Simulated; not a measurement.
# Dipole repulsion and the weakening of the Na bond on Zr(0001) between 1/9 and 1/4 monolayer

Sodium lowers the work function of a metal, which is useful for an electron emitter only while the sodium stays on the surface. As the layer fills, each atom is held less firmly. The question is how much of this weakening on Zr(0001), between 1/9 and 1/4 monolayer (ML), is the mutual repulsion of the dipoles that lower the work function. The first attempt below contains an error in the repulsion energy, which a check exposes and which is then corrected.

| quantity | symbol | value | unit | origin |
| --- | --- | --- | --- | --- |
| area of the 1×1 cell | $A_1$ | 9.035 | Å² | from the measured lattice constant |
| work function of the clean face | $\phi_0$ | 4.165 | eV | computed [1] |
| work function at 1/9 ML | $\phi_1$ | 3.117 | eV | computed [1] |
| work function at 1/4 ML | $\phi_2$ | 2.314 | eV | computed [1] |
| lattice sum Σ 1/r³ over a triangular net, in units of n^(3/2) | $S$ | 8.893 | – | pure number |
| total energy of the clean slab, 1×1 cell | $E_{clean}$ | −16733.4762 | eV | computed [1] |
| total energy of the cell of 9 surface atoms with one Na | $E_1$ | −1.52088389×10⁵ | eV | computed [1] |
| total energy of the cell of 4 surface atoms with one Na | $E_2$ | −68420.941 | eV | computed [1] |

[1] Computed: unnamed code, plane-wave DFT, PBE, built-in PAW.

Constants: $e^2/4\pi\varepsilon_0$ = 14.4 eV Å.

## Dipoles from the work function

An adatom that has given up part of its electron is treated as a charge $q$ at height $z$ above the image plane of the metal, with $\mu=qz$. A sheet of $n$ such dipoles an area shifts the work function by the Helmholtz law,

$$\Delta\phi=-\frac{e n\mu}{\varepsilon_0},\qquad \frac{\mu}{e}=-\frac{\Delta\phi}{4\pi\,(e^2/4\pi\varepsilon_0)\,n}.$$

With one Na on nine surface cells, and then on four,

$$n_1=\frac{1}{9\times9.035}=0.01230\ \text{Å}^{-2},\qquad n_2=\frac{1}{4\times9.035}=0.02767\ \text{Å}^{-2}.$$

The dipoles, positive end outwards, are

$$\mu_1=\frac{4.165-3.117}{4\pi\times14.4\times0.01230}=\frac{1.048}{2.226}=0.471\ e\,\text{Å},$$

$$\mu_2=\frac{4.165-2.314}{4\pi\times14.4\times0.02767}=\frac{1.851}{5.007}=0.370\ e\,\text{Å}.$$

## First attempt at the repulsion

Two parallel dipoles standing side by side repel with energy $\mu^2/(4\pi\varepsilon_0r^3)$. Summed over a triangular net, with each pair shared between two adatoms, this gives $\tfrac12\mu^2Sn^{3/2}/(4\pi\varepsilon_0)$ an adatom.

The dipole also shrinks in the field of its neighbours. If $\mu_0$ is the dipole of a lone adatom and $\alpha$ its polarisability, the energy to be minimised is

$$U=\frac{(\mu-\mu_0)^2}{2\alpha}+\frac{\mu^2Sn^{3/2}}{2\,(4\pi\varepsilon_0)}.$$

The minimum makes $1/\mu$ linear in $n^{3/2}$ (Topping's law) and leaves $U=\tfrac12\mu\mu_0Sn^{3/2}/(4\pi\varepsilon_0)$. The straight line through the two coverages, continued to $n=0$, gives

$$\mu_0=\frac{n_2^{3/2}-n_1^{3/2}}{n_2^{3/2}/\mu_1-n_1^{3/2}/\mu_2}=\frac{0.003239}{0.009772-0.003687}=0.532\ e\,\text{Å}.$$

At 1/9 ML the repulsion is then

$$U_1=\tfrac12\times14.4\times8.893\times0.471\times0.532\times0.01230^{3/2}=0.0219\ \text{eV}.$$

## A check with two charges

The pair energy can be tested on two charges $q$ at height $z$ above a perfect conductor. Each is repelled by the other charge and attracted by the other's image, so the energy of the pair is

$$\frac{q^2}{4\pi\varepsilon_0}\left[\frac1r-\frac{1}{\sqrt{r^2+4z^2}}\right]\approx\frac{2(qz)^2}{4\pi\varepsilon_0r^3}\qquad(r\gg z).$$

This is twice the value used above. The Helmholtz law counts only the step between the image plane and the charge, and so yields $\mu=qz$. The field outside the metal, however, is that of the charge and its image, a dipole of $2qz$. A neighbour with charge $q$ at height $z$ feels this doubled field. The free-space formula had left the image out.

## The corrected repulsion

The factor of two enters the repulsion term. Topping's law remains a straight line in $n^{3/2}$, since only the value of $\alpha$ inferred from its slope changes, and $\mu_0$ stands. The energy an adatom becomes

$$U=\frac{\mu\mu_0Sn^{3/2}}{4\pi\varepsilon_0},$$

and the two coverages give

$$U_1=14.4\times8.893\times0.471\times0.532\times0.01230^{3/2}=0.0438\ \text{eV},$$

$$U_2=14.4\times8.893\times0.370\times0.532\times0.02767^{3/2}=0.116\ \text{eV}.$$

The predicted weakening is

$$\Delta U=0.116-0.0438=0.0722\ \text{eV}.$$

## Where the dipole law stops

Two points always lie on a line, so they do not test Topping's law. Two higher coverages do.

Work function against coverage: the other members of the series, which the estimate doesn't use (computed: unnamed code, plane-wave DFT, PBE, built-in PAW):

| coverage (ML) | φ (eV) |
| --- | --- |
| 0.5000 | 2.217 |
| 1.000 | 3.030 |

The law makes the drop in work function proportional to $n/(1+cn^{3/2})$, with $c$ a constant. Doubling $n$ can therefore reduce the drop at most by a factor $1/\sqrt2$, or about 0.7. From 1/2 to 1 ML the computed drop, counted from the clean face, goes from about 1.9 to about 1.1 eV, a factor of about 0.6, which no choice of $\alpha$ can reproduce. At 1/2 ML the adatoms form rows instead of a triangular net; the larger lattice sum of the rows raises the limit above 0.7 and so only widens the gap. A full layer, with Na packed more closely than in its own metal, is not a set of separate dipoles.

If this departure already begins below 1/4 ML, the extrapolated $\mu_0$ is too large. It should not lie below $\mu_1$, however, so the estimate would fall by little more than a tenth.

## The change from total energies

The energy of the free Na atom cancels between the two coverages:

$$\Delta E_{ad}=(E_2-4E_{clean})-(E_1-9E_{clean}).$$

In eV,

$$\begin{aligned}\Delta E_{ad}={}&[-68420.941+4\times16733.4762]\\&-[-152088.389+9\times16733.4762]=0.0670\ \text{eV}.\end{aligned}$$

Both brackets are close to −1487 eV, so every digit must be kept.

| quantity | estimate | reference | unit | estimate less reference |
| --- | --- | --- | --- | --- |
| change of adsorption energy | 0.0722 | 0.0670 (a) | eV | +0.0052 |

(a) Full calculation: the total energies in the data.

The reference is a computed value, from PBE total energies of the same slabs that gave the work functions. The comparison thus tests the dipole picture, not PBE. The estimate is 0.0052 eV higher, well inside the numerical noise of some hundredths of an eV, so the two agree. Because $\Delta E_{ad}=E_2-E_1+5E_{clean}$, any error in the clean slab counts five times.

Dipole repulsion therefore accounts for most of the weakening, and possibly all of it. The noise is too large a part of the change to fix the share more closely, or to exclude a smaller contribution of either sign from other interactions between the adatoms.

The point-dipole form itself is a fair approximation here. At 1/4 ML the adatoms are about 6.5 Å apart; for a height of 1 to 1.5 Å above the image plane, a rough assumption, the next term of the pair energy lowers the nearest-neighbour repulsion by about a tenth.

## A neighbouring quantity

The same law predicts the work function at a coverage below 1/9 ML, for instance with one Na on sixteen surface cells. Computing it would test the straight line of $1/\mu$ and the lone-adatom dipole drawn from it, without relying on small differences between large total energies.

Wall times in the study that this comes from, which may hold more runs than are used here (PBE, cutoff 420 eV), all on 4 threads of Arm Neoverse V1, shared host:

| run | formula | atoms | k-mesh | wall time |
| --- | --- | --- | --- | --- |
| relaxation of atoms | Zr | 4 | 12×12×1 | 13 s |
| relaxation of atoms | NaZr36 | 37 | 4×4×1 | 9 min |
| relaxation of atoms and DOS | NaZr16 | 17 | 6×6×1 | 2.1 min |
| relaxation of atoms and DOS | NaZr8 | 18 | 6×6×1 | 8.5 min |
| relaxation of atoms | NaZr4 | 5 | 12×12×1 | 12 s |
